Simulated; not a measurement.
# Simulated STM of Fe(211)

What would an STM show on Fe(211) at several biases?

Program: an electronic-structure code. Level of theory: plane-wave DFT, PBE, built-in PAW, in the first sound run; inputs show where later runs differ. Results are calculated unless marked as measured.

Report form: the programs' logs are mostly left out.

### 1. Set-up

The cell holds 8 atoms: 8 Fe. Its edges and angles: a = 2.485 Å, b = 4.059 Å, c = 25.202 Å, α = 90.0°, β = 90.0°, γ = 90.0°. Vacuum lies along c.

### 2. Relaxing the slab

The structure is relaxed first, because levels and dipoles at a surface follow the positions of the outer atoms.

input.yaml reads:

```yaml
crystal:
  lattice:
    - [2.48549291, 0.0, 0.0]
    - [0.0, 4.05879292, 0.0]
    - [0.0, 0.0, 25.2017081554]
  atoms:
    - { symbol: Fe, position: [0.0, 0.5, 0.3372787252], spin: 2.5 }
    - { symbol: Fe, position: [0.33333333, 0.0, 0.383770518], spin: 2.5 }
    - { symbol: Fe, position: [0.66666667, 0.5, 0.4302623108], spin: 2.5 }
    - { symbol: Fe, position: [0.0, 0.0, 0.4767541036], spin: 2.5 }
    - { symbol: Fe, position: [0.33333333, 0.5, 0.5232458964], spin: 2.5 }
    - { symbol: Fe, position: [0.66666667, 0.0, 0.5697376892], spin: 2.5 }
    - { symbol: Fe, position: [0.0, 0.5, 0.616229482], spin: 2.5 }
    - { symbol: Fe, position: [0.33333333, 0.0, 0.6627212748], spin: 2.5 }
magnetization:
  spin_polarized: true
kpoints:
  mp_grid: { grid: [11, 7, 1] }
hamiltonian:
  xc: pbe
scf:
  occupations: { method: fermi_dirac, width: 0.1 }
  convergence: { dr2_threshold: 1.0e-08 }
efield:
  axis: 3
  dipole_correction: true
  ramp_position: 0.97
  ramp_width: 0.06
relax:
  f_tol: 0.015
  max_steps: 90
  constraints: [{ sites: [0, 1] }]
output:
  write_potential: true
  write_density: true
  volumetric_format: npy
```

Started as:

```console
> dft run input.yaml --threads 4 --pin off --max-ram 6144MiB --backend cpu --events-out ev --progress --plain --runs-dir out
```

Elapsed: 3.3 min, on 4 threads of Arm Neoverse V2, shared host; peak memory 1.2 GiB; 13 min of CPU time.

The steps of the relaxation:

```tsv
step	energy less that of the first step (eV)	largest force component (eV/Å)
1	0.0000	0.6352
2	-0.0533	0.3025
3	-0.0725	0.0361
4	-0.0728	0.0046
```

Forces are held to the 2 operations that the run works with; a distortion that breaks them can't arise in this run.

The atoms that moved most (Å):

```tsv
atom	dx	dy	dz	length
Fe8	0.079	0.000	-0.216	0.230
Fe6	-0.017	0.000	-0.109	0.110
Fe7	-0.057	0.000	-0.094	0.110
Fe5	-0.022	0.000	-0.083	0.086
Fe4	-0.008	0.000	-0.057	0.057
Fe3	0.003	0.000	-0.057	0.057
```

The relaxed structure:

```cif
data_structure
_symmetry_space_group_name_H-M 'P 1'
_symmetry_Int_Tables_number 1
_cell_length_a 2.4855
_cell_length_b 4.0588
_cell_length_c 25.2017
_cell_angle_alpha 90.000
_cell_angle_beta 90.000
_cell_angle_gamma 90.000
_cell_volume 254.24
loop_
_atom_site_label
_atom_site_type_symbol
_atom_site_fract_x
_atom_site_fract_y
_atom_site_fract_z
_atom_site_occupancy
Fe1 Fe 0.00000 0.50000 0.33728 1
Fe2 Fe 0.33333 0.00000 0.38377 1
Fe3 Fe 0.66787 0.50000 0.42800 1
Fe4 Fe 0.99671 0.00000 0.47450 1
Fe5 Fe 0.32456 0.50000 0.51997 1
Fe6 Fe 0.65975 0.00000 0.56543 1
Fe7 Fe 0.97688 0.50000 0.61251 1
Fe8 Fe 0.36492 0.00000 0.65414 1
```

This step gave:

```yaml
energy_at_zero_smearing: -35840.4858 eV
total_moment: 19.77 μB
site_moments: 2.800, 2.434, 2.364, 2.259, 2.300, 2.306, 2.462, 2.722 μB
work_function_upper_face: 4.154 eV
work_function_lower_face: 4.060 eV
dipole_along_the_normal: -0.005206 e·Å
step_between_the_vacuum_levels: 0.09337 eV
```

Site moment by atom:

```tsv
atom	site moment (μB)
Fe1	2.80
Fe2	2.43
Fe3	2.36
Fe4	2.26
Fe5	2.30
Fe6	2.31
Fe7	2.46
Fe8	2.72
```

The relaxation took 4 steps and lowered the energy by 0.073 eV; the largest force on the free atoms ends at 0.0046 eV/Å.

The work function of the upper face is 4.15 eV.

### 3. Images and spectra

This step: plane-wave DFT, PBE, built-in PAW; Tersoff-Hamann images.

In the Tersoff-Hamann model the current follows the density of the states between the Fermi level and the bias, at the tip's place. That density is a faint tail, so the mesh is dense, empty bands are added and converged tightly, and narrow windows give the spectrum.

input.yaml reads:

```yaml
crystal:
  lattice:
    - [2.48549291, 0.0, 0.0]
    - [0.0, 4.05879292, 0.0]
    - [0.0, 0.0, 25.2017081554]
  atoms:
    - { symbol: Fe, position: [0.0, 0.5, 0.3372787252], spin: 2.5 }
    - { symbol: Fe, position: [0.33333333, 0.0, 0.383770518], spin: 2.5 }
    - { symbol: Fe, position: [0.6678684232, 0.5, 0.4279994737], spin: 2.5 }
    - { symbol: Fe, position: [-0.0032918045, 0.0, 0.4744992581], spin: 2.5 }
    - { symbol: Fe, position: [0.3245566366, 0.5, 0.5199654524], spin: 2.5 }
    - { symbol: Fe, position: [0.6597496987, 0.0, 0.5654272391], spin: 2.5 }
    - { symbol: Fe, position: [-0.0231241658, 0.5, 0.6125141943], spin: 2.5 }
    - { symbol: Fe, position: [0.3649174765, 0.0, 0.6541437716], spin: 2.5 }
magnetization:
  spin_polarized: true
kpoints:
  mp_grid: { grid: [24, 16, 1] }
hamiltonian:
  xc: pbe
scf:
  occupations: { method: fermi_dirac, width: 0.05 }
  convergence: { dr2_threshold: 1.0e-09 }
  n_extra_bands: 18
efield:
  axis: 3
  dipole_correction: true
  ramp_position: 0.97
  ramp_width: 0.06
output:
  band_densities:
    - { e_range: [-0.1, 0] }
    - { e_range: [-0.5, 0] }
    - { e_range: [-1.0, 0] }
    - { e_range: [0, 0.1] }
    - { e_range: [0, 0.5] }
    - { e_range: [0, 1.0] }
    - { e_range: [-2.0, -1.8] }
    - { e_range: [-1.8, -1.6] }
    - { e_range: [-1.6, -1.4] }
    - { e_range: [-1.4, -1.2] }
    - { e_range: [-1.2, -1.0] }
    - { e_range: [-1.0, -0.8] }
    - { e_range: [-0.8, -0.6] }
    - { e_range: [-0.6, -0.4] }
    - { e_range: [-0.4, -0.2] }
    - { e_range: [-0.2, 0.0] }
    - { e_range: [0.0, 0.2] }
    - { e_range: [0.2, 0.4] }
    - { e_range: [0.4, 0.6] }
    - { e_range: [0.6, 0.8] }
    - { e_range: [0.8, 1.0] }
    - { e_range: [1.0, 1.2] }
    - { e_range: [1.2, 1.4] }
    - { e_range: [1.4, 1.6] }
    - { e_range: [1.6, 1.8] }
    - { e_range: [1.8, 2.0] }
  band_residual_tolerance: 0.0001
  dos: { projected: true, e_range: [-5, 4] }
  write_potential: true
  write_density: true
  volumetric_format: npy
```

Run time: 11 min. Hardware: 4 threads; peak memory 4.4 GiB; 42 min of CPU time.

This step gave:

- energy at zero smearing: -35840.4708 eV
- total moment: 19.74 μB
- site moments: 2.804, 2.432, 2.364, 2.242, 2.286, 2.305, 2.461, 2.726 μB
- work function, upper face: 4.144 eV
- work function, lower face: 4.047 eV
- dipole along the normal: -0.005373 e·Å
- decay constant at -0.1 V: 1.108 Å⁻¹
- decay constant at -0.5 V: 1.101 Å⁻¹
- decay constant at -1 V: 1.123 Å⁻¹
- decay constant at +0.1 V: 1.103 Å⁻¹
- decay constant at +0.5 V: 1.070 Å⁻¹
- decay constant at +1 V: 0.9853 Å⁻¹
- step between the vacuum levels: 0.09637 eV

Tip height over the top atom over a1 and a2. Constant current at the density 2.840e-05 e/Å^3, sample bias +0.5 V.

Values in Å, 12 rows by 16 columns, each cell a mean:
```
4.06 4.06 4.05 4.05 4.05 4.05 4.05 4.05 4.05 4.05 4.05 4.05 4.05 4.06 4.06 4.06
4.04 4.04 4.04 4.04 4.03 4.03 4.03 4.03 4.03 4.03 4.03 4.04 4.04 4.04 4.04 4.04
4.01 4.01 4.01 4.01 4.01 4.00 4.00 4.00 4.00 4.00 4.01 4.01 4.01 4.01 4.01 4.01
3.98 3.98 3.98 3.98 3.97 3.97 3.97 3.97 3.97 3.97 3.98 3.98 3.98 3.98 3.98 3.98
3.95 3.95 3.95 3.95 3.94 3.94 3.94 3.94 3.94 3.94 3.95 3.95 3.95 3.95 3.95 3.95
3.94 3.94 3.93 3.93 3.93 3.93 3.93 3.93 3.93 3.93 3.93 3.93 3.93 3.94 3.94 3.94
3.94 3.94 3.94 3.94 3.93 3.93 3.93 3.93 3.93 3.93 3.94 3.94 3.94 3.94 3.94 3.94
3.96 3.96 3.96 3.96 3.96 3.95 3.95 3.95 3.95 3.95 3.96 3.96 3.96 3.96 3.96 3.96
3.99 3.99 3.99 3.99 3.99 3.99 3.98 3.98 3.99 3.99 3.99 3.99 3.99 3.99 3.99 4.00
4.02 4.02 4.02 4.02 4.02 4.02 4.02 4.01 4.02 4.02 4.02 4.02 4.02 4.02 4.02 4.03
4.05 4.05 4.05 4.04 4.04 4.04 4.04 4.04 4.04 4.04 4.04 4.04 4.05 4.05 4.05 4.05
4.06 4.06 4.06 4.06 4.05 4.05 4.05 4.05 4.05 4.05 4.05 4.06 4.06 4.06 4.06 4.06
```
Columns: a1 from 0 to 0.944; rows upwards: a2 from 0 to 0.967.

Tip height over the top atom over a1 and a2. Constant current at the density 1.021e-04 e/Å^3, sample bias +1 V.

Ten even steps from '_' (3.90 Å) to '@' (4.08 Å), each cell a mean:
```
@@@@@@@@@@@@@@@@@@@@@@@@@@@@@@@@@@@@
@@@@@@@@@@@@@@@@@@@@@@@@@@@@@@@@@@@@
%%%%%%%%%%%%%%%%%%%%%%%%%%%%%%%%%%%%
####################################
************************************
++++++++++++++======++++++++++++++++
------------------------------------
::::::::::::::::::::::::::::::::::::
....................................
____________________________________
____________________________________
____________________________________
........________________............
::::::::................::::::::::::
------------------------------------
====================================
************++++++++++**************
####################################
%%%%%%%%%%%%%%%%%%%%%%%%%%%%%%%%%%%%
@@@@@@@@@@@@@@@@@@@@@@@@@@@@@@@@@@@@
@@@@@@@@@@@@@@@@@@@@@@@@@@@@@@@@@@@@
@@@@@@@@@@@@@@@@@@@@@@@@@@@@@@@@@@@@
```
Columns: a1 from 0 to 0.944; rows upwards: a2 from 0 to 0.967.

Tip height over the top atom over a1 and a2. Constant current at the density 1.016e-04 e/Å^3, sample bias +1 V, tip polarisation 0.4 along the up spin.

Ten even steps from '0' (3.89 Å) to '9' (4.08 Å), each cell a mean:
```
999999999999999999
999999999999999999
888888888888888888
777777777777777777
666666666666666666
555555555555555555
333333333333333333
222222222222222222
111111111111111111
000000000000000000
000000000000000000
000000000000000000
100000000000000111
222221111111122222
333333333333333333
444444444444444444
666666666666666666
777777777777777777
888888888888888888
999999999999999999
999999999999999999
999999999999999999
```
Columns: a1 from 0 to 0.944; rows upwards: a2 from 0 to 0.967.

Tip height over the top atom over a1 and a2. Constant current at the density 8.666e-04 e/Å^3, sample bias -1 V.

Ten even steps from '_' (2.38 Å) to '@' (2.62 Å), each cell a mean:
```
%%@@@@@@@@@@@@@@@@%%%%%%##########%%
%%%%%%@@@@@@@@@@%%%%################
####%%%%%%%%%%%%%%####************##
****############********++++++++++**
++++++**********++++++++==========++
======================--------------
::----------------::::::::::::::::::
..::::::::::::::::..................
................____________________
____________________________________
____________________________________
____________________________________
________..__________________________
....................................
::::::----------::::::::::::::::::::
--================------------------
++++++++++++++++++++================
******########********++++++++++++++
######%%%%%%%%########**************
%%%%%%@@@@@@@@%%%%%%################
%%%%@@@@@@@@@@@@@@%%%%############%%
%%@@@@@@@@@@@@@@@@%%%%%%########%%%%
```
Columns: a1 from 0 to 0.944; rows upwards: a2 from 0 to 0.967.

Density over a1 and a2. Constant height 4 Å over the top atom, sample bias +0.1 V, tip polarisation 0.4 along the up spin.

Values in units of 1e-6 e/Å³, 12 rows by 16 columns, each cell a mean:
```
6.2 6.2 6.2 6.2 6.2 6.2 6.2 6.2 6.2 6.2 6.2 6.2 6.2 6.2 6.2 6.2
6.0 6.0 6.0 6.0 6.0 6.0 6.0 6.0 6.0 6.0 6.0 6.0 6.0 6.0 6.0 6.0
5.7 5.7 5.7 5.7 5.7 5.7 5.7 5.7 5.7 5.7 5.7 5.7 5.7 5.7 5.7 5.7
5.4 5.4 5.4 5.4 5.4 5.4 5.4 5.4 5.4 5.4 5.3 5.3 5.4 5.4 5.4 5.4
5.1 5.1 5.1 5.1 5.1 5.1 5.1 5.1 5.1 5.1 5.1 5.1 5.1 5.1 5.1 5.1
5.0 5.0 5.0 5.0 5.0 5.0 5.0 5.0 5.0 5.0 5.0 5.0 5.0 5.0 5.0 5.0
5.0 5.0 5.0 5.0 5.0 5.0 5.0 5.0 5.0 5.0 5.0 5.0 5.0 5.0 5.0 5.0
5.2 5.2 5.2 5.2 5.2 5.2 5.2 5.2 5.2 5.2 5.2 5.2 5.2 5.2 5.2 5.2
5.5 5.5 5.5 5.5 5.5 5.5 5.5 5.5 5.5 5.5 5.5 5.5 5.5 5.5 5.5 5.5
5.8 5.8 5.8 5.8 5.8 5.8 5.8 5.8 5.8 5.8 5.8 5.8 5.8 5.8 5.8 5.8
6.1 6.1 6.1 6.1 6.1 6.1 6.1 6.1 6.1 6.1 6.1 6.1 6.1 6.1 6.1 6.1
6.3 6.3 6.3 6.3 6.3 6.3 6.3 6.2 6.2 6.2 6.2 6.2 6.2 6.2 6.2 6.2
```
Columns: a1 from 0 to 0.944; rows upwards: a2 from 0 to 0.967.

Local density of states 4 A over the top atom against energy, zero at the Fermi level; values in e/(Å³ eV):

```tsv
energy (eV)	mean over the cell	over Fe (atom 8)
-1.90	8.4e-6	9.8e-6
-1.70	1.2e-5	1.5e-5
-1.50	2.2e-5	2.5e-5
-1.30	1.9e-5	2.1e-5
-1.10	1.4e-5	1.6e-5
-0.90	2.2e-5	2.3e-5
-0.70	1.6e-5	1.7e-5
-0.50	2.5e-5	2.7e-5
-0.30	4.9e-5	5.4e-5
-0.10	5.0e-5	5.3e-5
-0.05	5.6e-5	5.8e-5
0.05	6.8e-5	7.1e-5
0.10	5.3e-5	5.5e-5
0.30	6.4e-5	7.4e-5
0.50	5.8e-5	6.8e-5
0.70	1.4e-4	1.6e-4
0.90	2.0e-4	2.4e-4
1.10	2.0e-4	2.4e-4
1.30	1.6e-4	2.0e-4
1.50	1.9e-4	2.5e-4
1.70	1.1e-4	1.6e-4
1.90	1.8e-4	2.4e-4
```

Table of spin polarisation of the vacuum states at 4 A by energy, zero at the Fermi level:

```tsv
energy (eV)	mean over the cell	over Fe (atom 8)
-1.90	0.836	0.849
-1.70	0.827	0.858
-1.50	0.597	0.668
-1.30	0.253	0.445
-1.10	0.135	0.397
-0.90	0.169	0.424
-0.70	0.0510	0.279
-0.50	0.239	0.386
-0.30	0.437	0.571
-0.10	-0.0169	0.137
-0.05	-0.261	-0.108
0.05	-0.440	-0.279
0.10	-0.293	-0.149
0.30	-0.437	-0.407
0.50	-0.560	-0.520
0.70	-0.217	-0.216
0.90	0.500	0.471
1.10	-0.296	-0.292
1.30	-0.219	-0.250
1.50	-0.0231	-0.0890
1.70	0.0525	0.151
1.90	0.286	0.308
```

States from 0 to 0.5 eV. Table of planar mean of the window's density by height over the top atom:

```tsv
height over the top atom (Å)	planar mean of the window's density (e/Å³)
1.50	0.00466
1.75	0.00293
2.00	0.00180
2.25	0.00109
2.50	6.6e-4
2.75	3.9e-4
3.00	2.4e-4
3.25	1.4e-4
3.50	8.2e-5
3.75	4.8e-5
4.00	2.8e-5
4.25	1.7e-5
4.50	9.7e-6
4.75	5.6e-6
5.00	3.3e-6
5.25	1.9e-6
5.50	1.1e-6
5.75	6.4e-7
6.00	3.7e-7
6.25	2.1e-7
6.50	1.2e-7
6.75	7.1e-8
7.00	4.1e-8
```

Projected DOS per atom over height of the atomic layer and energy from the Fermi level. Layers: Fe Fe Fe Fe Fe Fe Fe Fe from below.

Values in states/eV, 22 rows by 8 columns, each cell a mean:
```
0.16 0.21 0.23 0.22 0.23 0.23 0.22 0.17
0.20 0.26 0.27 0.25 0.25 0.26 0.26 0.21
0.25 0.33 0.31 0.30 0.31 0.30 0.33 0.26
0.49 0.76 0.72 0.77 0.76 0.75 0.81 0.61
1.17 1.84 1.86 1.95 2.07 1.87 1.75 1.27
1.85 1.63 1.61 1.50 1.42 1.68 1.55 1.83
1.80 1.24 1.34 1.18 1.17 1.27 1.28 1.67
1.22 0.79 0.71 0.70 0.71 0.67 0.78 1.10
0.95 0.51 0.40 0.43 0.43 0.38 0.60 0.94
1.23 0.92 0.94 1.11 1.06 1.00 0.92 1.16
1.47 1.64 1.49 1.48 1.58 1.39 1.73 1.57
1.85 2.59 2.23 2.87 3.01 2.33 2.38 1.86
2.50 3.37 3.41 3.01 2.79 3.45 3.28 2.77
2.65 2.05 1.86 1.67 1.70 1.85 2.22 2.53
1.35 0.99 0.85 0.84 0.84 0.79 1.00 1.24
2.15 1.51 1.58 1.64 1.69 1.50 1.59 2.14
2.04 1.51 1.44 1.56 1.57 1.47 1.48 1.93
1.99 1.68 1.73 1.70 1.66 1.79 1.67 1.90
0.74 0.79 0.79 0.78 0.78 0.79 0.75 0.73
0.71 0.90 1.10 0.92 0.91 1.06 0.91 0.72
0.54 0.67 0.91 0.82 0.81 0.90 0.66 0.56
0.23 0.35 0.39 0.47 0.46 0.42 0.36 0.27
```
Columns: height of the atomic layer (Å) from 8.5 to 16.5 (not evenly spaced); rows upwards: energy from the Fermi level (eV) from -4.97 to 3.85.

Site moment by atom:

```tsv
atom	site moment (μB)
Fe1	2.80
Fe2	2.43
Fe3	2.36
Fe4	2.24
Fe5	2.29
Fe6	2.30
Fe7	2.46
Fe8	2.73
```

Spin density in the ca plane at fractional y = 0.000, with atoms of Fe within 0.2 Å of it.

Ten even steps from '0' (0.0 e/Å³) to '9' (5.5 e/Å³), each cell a mean:
```
00000000000000000362000011000000000000000000
00000000000000000110000253000000000000000000
00000000000000000000000394000000000000000000
00000000000221000000000242000143000000000000
00000000001672000000000000000396100000000000
00000000001672000000000000000374000000000000
00000000000220000231000000000111000000000000
00000000000000000493000000000000000000000000
```
Columns run along c (16.0 Å, from fractional 0.22 to 0.85 of the cell), rows up along a (2.5 Å). Atoms in or near the plane, at fractional coordinates: Fe at (0.38, 0.33), Fe at (0.47, 0.00), Fe at (0.57, 0.66), Fe at (0.65, 0.36).

Band density in the ca plane at fractional y = 0.000, with atoms of Fe within 0.2 Å of it.

Values in Å⁻³, 5 rows by 16 columns, each cell a mean:
```
0.00 0.00 0.00 0.00 0.00 0.00 0.12 0.03 0.05 0.03 0.00 0.01 0.00 0.00 0.00 0.00
0.00 0.00 0.00 0.01 0.01 0.00 0.01 0.00 0.14 0.10 0.01 0.02 0.00 0.00 0.00 0.00
0.00 0.00 0.00 0.02 0.10 0.00 0.00 0.00 0.04 0.04 0.06 0.10 0.00 0.00 0.00 0.00
0.00 0.00 0.00 0.02 0.14 0.01 0.04 0.00 0.00 0.00 0.04 0.11 0.01 0.00 0.00 0.00
0.00 0.00 0.00 0.01 0.03 0.01 0.21 0.03 0.00 0.00 0.01 0.02 0.00 0.00 0.00 0.00
```
Columns run along c (16.0 Å, from fractional 0.22 to 0.85 of the cell), rows up along a (2.5 Å). Atoms in or near the plane, at fractional coordinates: Fe at (0.38, 0.33), Fe at (0.47, 0.00), Fe at (0.57, 0.66), Fe at (0.65, 0.36).

(Part 1 of 2 ends here.)

[Logs are printed without paths, hosts, clocks, repeated set-up lines and the standing remarks that a program may print on its own settings, such as how far it seeks lower states.]

[Hosts, paths, dates, database ids (printed as entryN), source tags and the programs' standing remarks are cut or masked in the printed files.]
